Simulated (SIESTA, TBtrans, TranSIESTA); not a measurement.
# Ag chain with one Cl atom in line (relaxed at zero bias, lead layers held): electron transport, part 3 of 5

Aim: the current through Ag chain with one Cl atom in line (relaxed at zero bias, lead layers held) as the bias grows, with the potential solved under bias. The current runs along the third cell vector; the first and last atoms are layers of the leads.

SIESTA 5.4.2, TranSIESTA 5.4.2 and TBtrans 5.4.2; LDA, numerical atomic orbitals (DZP), PseudoDojo norm-conserving files converted to PSML; Green functions with half-infinite leads (the session's first sound run).

So far, transmission at the Fermi level: step 5 (T(E) at 0 V) 0.215. Also open channels of the lead: step 5 1.000.

### 6. Self-consistent junction under bias, case first run, bias 0.1 V

This step: LDA, numerical atomic orbitals (DZP), PseudoDojo norm-conserving files converted to PSML; open system by non-equilibrium Green functions (TranSIESTA 5.4.2).

The lower lead's level is set to +0.05 eV and the upper one's to -0.05 eV. The run starts from the density of the voltage before, since a large jump in bias often fails to converge.

Input file DEV.fdf:

```
SystemLabel DEV
NumberOfAtoms 11
NumberOfSpecies 2
%block ChemicalSpeciesLabel
  1 47 Ag
  2 17 Cl
%endblock ChemicalSpeciesLabel
LatticeConstant 1.0 Ang
%block LatticeVectors
  9.000000 0.000000 0.000000
  0.000000 9.000000 0.000000
  0.000000 0.000000 28.318600
%endblock LatticeVectors
AtomicCoordinatesFormat Ang
%block AtomicCoordinatesAndAtomicSpecies
  4.500000 4.500000 1.330000 1
  4.500000 4.500000 3.990000 1
  4.500000 4.500000 6.650000 1
  4.500000 4.500000 9.216335 1
  4.500000 4.500000 11.798749 1
  4.500000 4.500000 14.159300 2
  4.500000 4.500000 16.519851 1
  4.500000 4.500000 19.102265 1
  4.500000 4.500000 21.668600 1
  4.500000 4.500000 24.328600 1
  4.500000 4.500000 26.988600 1
%endblock AtomicCoordinatesAndAtomicSpecies
XC.Functional LDA
XC.Authors PW92
PAO.BasisSize DZP
PAO.EnergyShift 0.01 Ry
PAO.SplitNorm 0.15
Mesh.Cutoff 300 Ry
ElectronicTemperature 300 K
Spin non-polarized
MaxSCFIterations 120
SCF.MustConverge true
SCF.DM.Tolerance 0.002
SCF.H.Tolerance 0.03 eV
TS.SCF.DM.Tolerance 0.0001
TS.SCF.H.Tolerance 3.675e-04 Ry
SCF.Mixer.Method Pulay
SCF.Mixer.Weight 0.1
SCF.Mixer.History 4
WriteMullikenPop 1
%block kgrid.MonkhorstPack
  1 0 0 0.0
  0 1 0 0.0
  0 0 6 0.0
%endblock kgrid.MonkhorstPack
%block TS.Elecs
  Left
  Right
%endblock TS.Elecs
%block TS.Elec.Left
  HS ELEC.TSHS
  DM-init bulk
  chemical-potential Left
  semi-inf-direction -A3
  electrode-position 1
  bulk true
  Eta 0.0001 eV
  Out-of-core true
  tbt.Out-of-core false
%endblock TS.Elec.Left
%block TS.Elec.Right
  HS ELEC.TSHS
  DM-init bulk
  chemical-potential Right
  semi-inf-direction +A3
  electrode-position end -1
  bulk true
  Eta 0.0001 eV
  Out-of-core true
  tbt.Out-of-core false
%endblock TS.Elec.Right
%block TS.ChemPots
  Left
  Right
%endblock TS.ChemPots
%block TS.ChemPot.Left
  mu V/2
  contour.eq
    begin
      C-Left
      T-Left
    end
%endblock TS.ChemPot.Left
%block TS.Contour.C-Left
  part circle
  from -110.0 eV + V/2 to -10 kT + V/2
  points 40
  method g-legendre
%endblock TS.Contour.C-Left
%block TS.Contour.T-Left
  part tail
  from prev to inf
  points 10
  method g-fermi
%endblock TS.Contour.T-Left
%block TS.ChemPot.Right
  mu -V/2
  contour.eq
    begin
      C-Right
      T-Right
    end
%endblock TS.ChemPot.Right
%block TS.Contour.C-Right
  part circle
  from -110.0 eV - V/2 to -10 kT - V/2
  points 40
  method g-legendre
%endblock TS.Contour.C-Right
%block TS.Contour.T-Right
  part tail
  from prev to inf
  points 10
  method g-fermi
%endblock TS.Contour.T-Right
TS.Elecs.Neglect.Principal true
TS.Contours.Eq.Pole 2.5 eV
%block TS.Contours.nEq
  neq
%endblock TS.Contours.nEq
%block TS.Contour.nEq.neq
  part line
  from -|V|/2 - 5 kT to |V|/2 + 5 kT
  delta 0.02 eV
  method mid-rule
%endblock TS.Contour.nEq.neq
SaveElectrostaticPotential true
DM.UseSaveDM true
SolutionMethod transiesta
TS.Voltage 0.1 eV
TS.SCF.dQ.Converge false
TS.Contours.nEq.Eta 0.005 eV
```

Started as:

```bash
$ OMP_NUM_THREADS=1 mpirun -n 4 siesta DEV.fdf > main.scf0.1.out
```

What it wrote:

```text
[set-up: chosen lines alone; mixer, timer, moment and ruler lines and repeats of a warning are left out throughout]
                           *  WELCOME TO SIESTA  *
reinit: Reading from file DEV.fdf
reinit: System Label: DEV
Semicore shell(s) with  8 electrons included in the valence for Ag
# WARNING: This information might be incomplete!
siesta: System type = chain
initatomlists: Number of atoms, orbitals, and projectors:     11   203   198
redata: Spin configuration                          = none
redata: Mesh Cutoff                                 =   300.0000 Ry
redata: Max. number of SCF Iter                     =      120
Total number of electrons:   197.000000
siesta: k-grid: Number of k-points = 4
ts: Voltage                                         =    0.1000 Volts
ts: Electronic temperature                          =  300.000000 K
ts: Solution method                                 =    BTD
ts:           >> Electrodes <<
ts: >> Left
ts:   Semi-infinite direction for electrode         = negative wrt. E3
ts:   Chemical shift                                =    0.050000 eV
ts:   Electronic temperature                        =  300.000000 K
ts:   Bulk H, S in electrode region                 =    T
ts: >> Right
ts:   Semi-infinite direction for electrode         = positive wrt. E3
ts:   Chemical shift                                =   -0.050000 eV
ts:   Electronic temperature                        =  300.000000 K
ts:   Bulk H, S in electrode region                 =    T
ts:            >> Residual contour <<
ts:    Number of poles                              =   16
ts:    Number of poles                              =   16
ts:          >> Equilibrium contour <<
ts:         >> non-Equilibrium contour <<
 Left principal cell is perfect!
 Right principal cell is perfect!
Attempting to read DM, EDM from TSDE file... Succeeded...
                     *  WELCOME TO TRANSIESTA  *
InitMesh: MESH = 96 x 96 x 300 = 2764800
InitMesh: Mesh cutoff (required, used) =   300.000   310.171 Ry
[...]
transiesta: Charge distribution, target =    197.00000
Total charge                  [Q]  :    197.09126
Device                        [D]  :     82.77556
Left                          [E1] :    56.63893
Left                 / device [C1] :     0.33839
Right                         [E2] :    56.63893
Right                / device [C2] :     0.33839
Other                         [O]  :      0.36107
Excess charge                [dQ]  :  9.12593E-02
ts-q:         D        E1        C1        E2        C2         dQ
ts-q:    82.776    56.639     0.335    56.639     0.341  0.913E-01
[...]
iscf     Eharris(eV)        E_KS(eV)     FreeEng(eV)     dDmax    Ef(eV) dHmax(eV)
ts-scf:    1   -50888.178547   -50888.191040   -50888.191040  0.020310 -4.631197  0.299449
ts-q:    82.778    56.639     0.336    56.639     0.340  0.934E-01
ts-scf:    2   -50888.220086   -50888.208029   -50888.208029  0.018112 -4.631197  0.028985
ts-q:    82.775    56.639     0.337    56.639     0.340  0.910E-01
ts-scf:    3   -50888.180006   -50888.193934   -50888.193934  0.000915 -4.631197  0.011612
ts-q:    82.776    56.639     0.337    56.639     0.340  0.915E-01
ts-scf:    4   -50888.199458   -50888.196718   -50888.196718  0.000248 -4.631197  0.008287
ts-q:    82.776    56.639     0.337    56.639     0.340  0.914E-01
ts-scf:    5   -50888.195851   -50888.196287   -50888.196287  0.000287 -4.631197  0.003345
ts-q:    82.776    56.639     0.337    56.639     0.340  0.914E-01
ts-scf:    6   -50888.196493   -50888.196391   -50888.196391  0.000263 -4.631197  0.001208
ts-q:    82.776    56.639     0.337    56.639     0.340  0.914E-01
ts-scf:    7   -50888.196442   -50888.196416   -50888.196416  0.000063 -4.631197  0.000583
SCF Convergence by DM+H criterion
max |DM_out - DM_in|         :     0.0000631498
max |H_out - H_in|      (eV) :     0.0005832009
     Q(TS) - Q(dev)          :     0.0914241005
SCF cycle converged after 7 iterations
[...]
siesta: E_KS(eV) =           -42579.9388
[...]
Max    1.254447    constrained
[...]
Max    1.254447    constrained
[...]
transiesta: Charge distribution, target =    197.00000
Total charge                  [Q]  :    197.09142
Device                        [D]  :     82.77588
Left                          [E1] :    56.63893
Left                 / device [C1] :     0.33692
Right                         [E2] :    56.63893
Right                / device [C2] :     0.33970
Other                         [O]  :      0.36107
Excess charge                [dQ]  :  9.14241E-02
[...]
siesta: Final energy (eV):
siesta:  Band Struct. =   -6160.658153
siesta:       Kinetic =   14659.766424
siesta:       Hartree =   31890.383040
siesta:         Edftu =       0.000000
siesta:       Eso     =       0.000000
siesta:    Ext. field =       0.000000
siesta:         Exch. =   -5887.653421
siesta:         Corr. =    -495.894116
siesta:     Bulk bias =       0.000000
siesta:   Exch.-corr. =   -6383.547536
siesta:  Ion-electron =  -79229.012065
siesta:       Ion-ion =   -3517.528682
siesta:       Ekinion =       0.000000
siesta: D3 dispersion =       0.000000
siesta:         Total =  -42579.938820
ts:         E-dN  =       0.059126
ts:     Band Stru =   -2511.651106
ts:       Kinetic =    5958.228710
ts:      Ion-elec =  -78835.731948
ts:         Total =  -50888.196416
siesta:         Fermi =      -4.631197
siesta: Atomic forces (eV/Ang):
siesta:      1    0.000000    0.000000   -0.025412
siesta:      2   -0.000000   -0.000000    0.070229
siesta:      3   -0.000000    0.000000    0.856501
siesta:      4   -0.000000    0.000000   -1.254447
siesta:      5   -0.000000    0.000000   -0.055086
siesta:      6    0.000000    0.000000    0.021620
siesta:      7    0.000000   -0.000000    0.016991
siesta:      8    0.000000   -0.000000    1.242875
siesta:      9    0.000000    0.000000   -0.816129
siesta:     10    0.000000    0.000000   -0.060008
siesta:     11   -0.000000   -0.000000   -0.018900
siesta: ----------------------------------------
siesta:    Tot    0.000000   -0.000000   -0.021766
[...]
WARNING: BASIS_ENTHALPY and BASIS_HARRIS_ENTHALPY files are deprecated. They will be removed in future releases.
[...]
Mulliken Atomic Populations:
Atom #   charge [q] valence [e]  Species
     1    -0.000000   19.000000  Ag
     2    -0.000816   19.000816  Ag
     3     0.012891   18.987109  Ag
     4    -0.070280   19.070280  Ag
     5     0.066352   18.933648  Ag
     6    -0.112923    7.112923  Cl
     7     0.069765   18.930235  Ag
     8    -0.067100   19.067100  Ag
     9     0.011471   18.988529  Ag
    10    -0.000785   19.000785  Ag
    11     0.000000   19.000000  Ag
--------------------
 Total    -0.091424
[...]
dhscf: Vacuum level (max, mean) =    0.613174    0.194445 eV
[...]
Job completed
Job completed
```

Run time: 4.8 s. Hardware: 4 MPI ranks of Arm Neoverse V2, shared host; peak memory 0.99 GiB.

Electrostatic, mean over the points within 1.5 Å of the atoms' projections. The potential energy less that at 0 V, bias 0.1 V by z:

```tsv
z (Å)	potential energy less that at 0 V, bias 0.1 V (eV)
0	0.0500
1	0.0482
2	0.0463
3	0.0445
4	0.0427
5	0.0411
6	0.0397
7	0.0392
8	0.0366
9	0.0405
10	0.0483
11	0.0426
12	0.0225
13	0.00658
14	7.2e-4
15	-0.00309
16	-0.0171
17	-0.0360
18	-0.0475
19	-0.0428
20	-0.0369
21	-0.0381
22	-0.0397
23	-0.0408
24	-0.0424
25	-0.0442
26	-0.0460
27	-0.0479
28	-0.0497
```

The open region is not held to a fixed charge; it ends 0.091 electron over neutrality, which can shift levels.

### 7. Transmission and current under bias, case first run, bias 0.1 V

This step: LDA, numerical atomic orbitals (DZP), PseudoDojo norm-conserving files converted to PSML; open system by non-equilibrium Green functions (TBtrans 5.4.2).

The transmission is formed anew from the Hamiltonian under bias, and the current is its integral weighted by the difference of the leads' Fermi functions.

Input file TBT.fdf:

```
TS.Voltage 0.1 eV
%block TBT.k
  1 0 0 0.0
  0 1 0 0.0
  0 0 1 0.0
%endblock TBT.k
%block TBT.Contour.line
  from -2.0125 eV to 2.0125 eV
  delta 0.025 eV
  method mid-rule
%endblock TBT.Contour.line
TBT.T.Bulk true
TBT.DOS.Gf true
TBT.T.Eig 3
TBT.Elecs.Eta 0.0001 eV
TBT.DOS.A true
TBT.Current.Orb true
%include DEV.fdf
```

Started as:

```bash
$ OMP_NUM_THREADS=1 mpirun -n 4 tbtrans TBT.fdf > main.tbt0.1.out
```

What it wrote:

```text
[set-up: chosen lines alone; mixer, timer, moment and ruler lines and repeats of a warning are left out throughout]
                           *  WELCOME TO TBtrans  *
reinit: Reading from file TBT.fdf
reinit: System Label: DEV
tbt: Number of transport k-points = 1
tbt: Electronic temperature (reference)             =  300.0000 K
tbt: Voltage                                        =    0.1000 Volts
tbt:           >> Electrodes <<
tbt: >> Left
tbt:   Chemical shift                               =    0.050000 eV
tbt:   Electronic temperature                       =  300.000000 K
tbt:   Electrode self-energy imaginary Eta          =  0.1000E-03 eV
tbt: >> Right
tbt:   Chemical shift                               =   -0.050000 eV
tbt:   Electronic temperature                       =  300.000000 K
tbt:   Electrode self-energy imaginary Eta          =  0.1000E-03 eV
ts:              >> TBtrans contour <<
 Left principal cell is perfect!
 Right principal cell is perfect!
Region (5): [A]-device
  [ 4 -- 8 ]
  [ 1 -- 3 ]
  [ 4 -- 5 ]
  [ 9 -- 11 ]
  [ 7 -- 8 ]
Region (4): [TRI] device region
tbt: [memory] sum of electrode and sparse: 689.332 kB
tbt: Estimated file size of DEV.TBT.nc: 3.419 MB
[...]
Currents (ensure entire Fermi function window):
Left -> Right, V [V] / I [A]: 0.100000     V / 0.833695E-06 A
Left -> Right, V [V] / P [W]: 0.100000     V / -.444840E-07 W
```

It took 1.4 s on 4 MPI ranks; peak memory 0.19 GiB.

This step gave:

* transmission at the Fermi level: 0.2148
* current: 1.67e-6 A, both spins

One spin; bias 0.1 V; set to 0 where a lead has no channel. The transmission by energy, zero at the mean Fermi level:

```tsv
energy (eV)	transmission
-2.000	1.70
-1.900	1.89
-1.800	2.22
-1.700	2.68
-1.625	2.92
-1.600	2.87
-1.500	0.706
-1.400	0
-1.300	0
-1.200	0
-1.100	0
-1.000	0.00413
-0.900	0.0153
-0.800	0.0333
-0.700	0.0673
-0.600	0.123
-0.500	0.192
-0.400	0.247
-0.300	0.270
-0.275	0.270
-0.200	0.262
-0.100	0.240
0.000	0.215
0.100	0.192
0.200	0.174
0.300	0.161
0.400	0.151
0.500	0.145
0.600	0.141
0.700	0.139
0.800	0.139
0.900	0.140
1.000	0.142
1.100	0.146
1.200	0.150
1.300	0.155
1.400	0.161
1.500	0.167
1.600	0.174
1.700	0.181
1.800	0.188
1.900	0.196
2.000	0.204
```

The current is 1.67 μA for both spins, so I/V is 0.215 G0. TBtrans prints one spin, half of that. By hand: Landauer's sum over the window from -0.05 to 0.05 eV: T at five even points is 0.227, 0.221, 0.215, 0.209, 0.203, Simpson's rule gives a mean of 0.215, and I ≈ 77.48 µS × 0.215 × 0.1 V = 1.67 μA, with sharp Fermi edges.

### 8. The open system under bias, case first run, bias 0.2 V

This step: LDA, numerical atomic orbitals (DZP), PseudoDojo norm-conserving files converted to PSML; open system by non-equilibrium Green functions (TranSIESTA 5.4.2).

The bias moves on to 0.2 V from the last converged density.

DEV.fdf, as its differences from that of step 6:

```diff
@@ -134,3 +134,3 @@
 SolutionMethod transiesta
-TS.Voltage 0.1 eV
+TS.Voltage 0.2 eV
 TS.SCF.dQ.Converge false
```

Started as:

```bash
$ OMP_NUM_THREADS=1 mpirun -n 4 siesta DEV.fdf > main.scf0.2.out
```

What it wrote:

```text
[...]
initatomlists: Number of atoms, orbitals, and projectors:     11   203   198
siesta: k-grid: Number of k-points = 4
ts: Voltage                                         =    0.2000 Volts
Attempting to read DM, EDM from TSDE file... Succeeded...
InitMesh: MESH = 96 x 96 x 300 = 2764800
[...]
iscf     Eharris(eV)        E_KS(eV)     FreeEng(eV)     dDmax    Ef(eV) dHmax(eV)
[...]
ts-scf:    4   -50888.201062   -50888.196201   -50888.196201  0.000317 -4.631197  0.008955
ts-q:    82.776    56.639     0.335    56.639     0.341  0.910E-01
[...]
ts-q:    82.776    56.639     0.335    56.639     0.341  0.910E-01
ts-scf:    7   -50888.195430   -50888.195460   -50888.195460  0.000058 -4.631197  0.000626
[...]
SCF Convergence by DM+H criterion
max |DM_out - DM_in|         :     0.0000581038
max |H_out - H_in|      (eV) :     0.0006258165
     Q(TS) - Q(dev)          :     0.0910331575
SCF cycle converged after 7 iterations
Total charge                  [Q]  :    197.09103
Excess charge                [dQ]  :  9.10332E-02
siesta:         Total =  -42579.937864
siesta:         Fermi =      -4.631197
dhscf: Vacuum level (max, mean) =    0.612004    0.193932 eV
Job completed
```

Run time: 4.9 s. Hardware: 4 MPI ranks; peak memory 0.92 GiB.

Electrostatic, mean over the points within 1.5 Å of the atoms' projections. Table of potential energy less that at 0 V, bias 0.2 V by z:

```tsv
z (Å)	potential energy less that at 0 V, bias 0.2 V (eV)
0	0.1000
1	0.0962
2	0.0925
3	0.0887
4	0.0851
5	0.0815
6	0.0786
7	0.0771
8	0.0715
9	0.0786
10	0.0950
11	0.0837
12	0.0430
13	0.0116
14	4.9e-5
15	-0.00758
16	-0.0360
17	-0.0734
18	-0.0959
19	-0.0876
20	-0.0755
21	-0.0775
22	-0.0802
23	-0.0821
24	-0.0851
25	-0.0886
26	-0.0921
27	-0.0958
28	-0.0995
```

The open region is not held to a fixed charge; it ends 0.091 electron over neutrality, which can shift levels.

### 9. Transmission and current under bias, case first run, bias 0.2 V

This step: LDA, numerical atomic orbitals (DZP), PseudoDojo norm-conserving files converted to PSML; open system by non-equilibrium Green functions (TBtrans 5.4.2).

TBT.fdf, as its differences from that of step 7:

```diff
@@ -1,2 +1,2 @@
-TS.Voltage 0.1 eV
+TS.Voltage 0.2 eV
 %block TBT.k
```

Started as:

```bash
$ OMP_NUM_THREADS=1 mpirun -n 4 tbtrans TBT.fdf > main.tbt0.2.out
```

What it wrote:

```text
[set-up: chosen lines alone; mixer, timer, moment and ruler lines and repeats of a warning are left out throughout]
                           *  WELCOME TO TBtrans  *
reinit: Reading from file TBT.fdf
reinit: System Label: DEV
tbt: Number of transport k-points = 1
tbt: Electronic temperature (reference)             =  300.0000 K
tbt: Voltage                                        =    0.2000 Volts
tbt:           >> Electrodes <<
tbt: >> Left
tbt:   Chemical shift                               =    0.100000 eV
tbt:   Electronic temperature                       =  300.000000 K
[...]
tbt:   Chemical shift                               =   -0.100000 eV
tbt:   Electronic temperature                       =  300.000000 K
tbt:   Electrode self-energy imaginary Eta          =  0.1000E-03 eV
ts:              >> TBtrans contour <<
 Left principal cell is perfect!
 Right principal cell is perfect!
Region (5): [A]-device
  [ 4 -- 8 ]
  [ 1 -- 3 ]
  [ 4 -- 5 ]
  [ 9 -- 11 ]
  [ 7 -- 8 ]
Region (4): [TRI] device region
tbt: [memory] sum of electrode and sparse: 689.332 kB
tbt: Estimated file size of DEV.TBT.nc: 3.419 MB
[...]
Currents (ensure entire Fermi function window):
Left -> Right, V [V] / I [A]: 0.200000     V / 0.166115E-05 A
Left -> Right, V [V] / P [W]: 0.200000     V / -.175802E-06 W
```

The job ended after 1.4 s (4 MPI ranks; peak memory 0.19 GiB).

One spin; bias 0.2 V; set to 0 where a lead has no channel. The transmission by energy, zero at the mean Fermi level:

```tsv
energy (eV)	transmission
-2.000	1.71
-1.800	2.25
-1.650	2.94
-1.600	0.946
-1.400	0
-1.200	0
-1.000	0
-0.800	0.0322
-0.600	0.121
-0.400	0.241
-0.275	0.264
-0.200	0.258
0.000	0.214
0.200	0.174
0.400	0.152
0.600	0.141
0.800	0.139
1.000	0.143
1.200	0.150
1.400	0.161
1.600	0.174
1.800	0.189
2.000	0.204
```

The current is 3.32 μA for both spins, so I/V is 0.214 G0. TBtrans prints one spin, half of that. By hand: Landauer's sum over the window from -0.1 to 0.1 eV: T at five even points is 0.238, 0.226, 0.214, 0.202, 0.192, Simpson's rule gives a mean of 0.214, and I ≈ 77.48 µS × 0.214 × 0.2 V = 3.32 μA, with sharp Fermi edges.

### 10. The open system under bias, case first run, bias 0.4 V

This step: LDA, numerical atomic orbitals (DZP), PseudoDojo norm-conserving files converted to PSML; open system by non-equilibrium Green functions (TranSIESTA 5.4.2).

The bias moves on to 0.4 V from the last converged density.

DEV.fdf, as its differences from that of step 8:

```diff
@@ -134,3 +134,3 @@
 SolutionMethod transiesta
-TS.Voltage 0.2 eV
+TS.Voltage 0.4 eV
 TS.SCF.dQ.Converge false
```

Started as:

```bash
$ OMP_NUM_THREADS=1 mpirun -n 4 siesta DEV.fdf > main.scf0.4.out
```

What it wrote:

```text
[...]
initatomlists: Number of atoms, orbitals, and projectors:     11   203   198
siesta: k-grid: Number of k-points = 4
ts: Voltage                                         =    0.4000 Volts
Attempting to read DM, EDM from TSDE file... Succeeded...
InitMesh: MESH = 96 x 96 x 300 = 2764800
[...]
iscf     Eharris(eV)        E_KS(eV)     FreeEng(eV)     dDmax    Ef(eV) dHmax(eV)
[...]
ts-scf:    5   -50888.189693   -50888.191515   -50888.191515  0.000724 -4.631197  0.008285
ts-q:    82.776    56.639     0.332    56.639     0.343  0.894E-01
[...]
ts-q:    82.776    56.639     0.332    56.639     0.343  0.894E-01
ts-scf:    8   -50888.190507   -50888.190480   -50888.190480  0.000023 -4.631197  0.001141
[...]
SCF Convergence by DM+H criterion
max |DM_out - DM_in|         :     0.0000233568
max |H_out - H_in|      (eV) :     0.0011410778
     Q(TS) - Q(dev)          :     0.0894188467
SCF cycle converged after 8 iterations
Total charge                  [Q]  :    197.08942
Excess charge                [dQ]  :  8.94188E-02
siesta:         Total =  -42579.932883
siesta:         Fermi =      -4.631197
dhscf: Vacuum level (max, mean) =    0.607284    0.191704 eV
Job completed
```

Run time: 5.3 s. Hardware: 4 MPI ranks; peak memory 0.92 GiB.

Electrostatic, mean over the points within 1.5 Å of the atoms' projections. Table of potential energy less that at 0 V, bias 0.4 V by z:

```tsv
z (Å)	potential energy less that at 0 V, bias 0.4 V (eV)
0	0.200
1	0.192
2	0.185
3	0.177
4	0.169
5	0.161
6	0.154
7	0.150
8	0.138
9	0.150
10	0.186
11	0.164
12	0.0798
13	0.0187
14	-0.00364
15	-0.0191
16	-0.0776
17	-0.151
18	-0.194
19	-0.179
20	-0.155
21	-0.158
22	-0.163
23	-0.166
24	-0.171
25	-0.177
26	-0.184
27	-0.192
28	-0.199
```

The open region is not held to a fixed charge; it ends 0.089 electron over neutrality, which can shift levels.

(Part 3 of 5 ends here.)

[Logs are printed without paths, hosts, clocks, repeated set-up lines and the standing remarks that a program may print on its own settings, such as how far it seeks lower states.]

[Hosts, paths, dates, database ids (printed as entryN), source tags and the programs' standing remarks are cut or masked in the printed files.]

[The hand estimate by Mott's formula is printed only where it lies within 25 % of the full integral.]
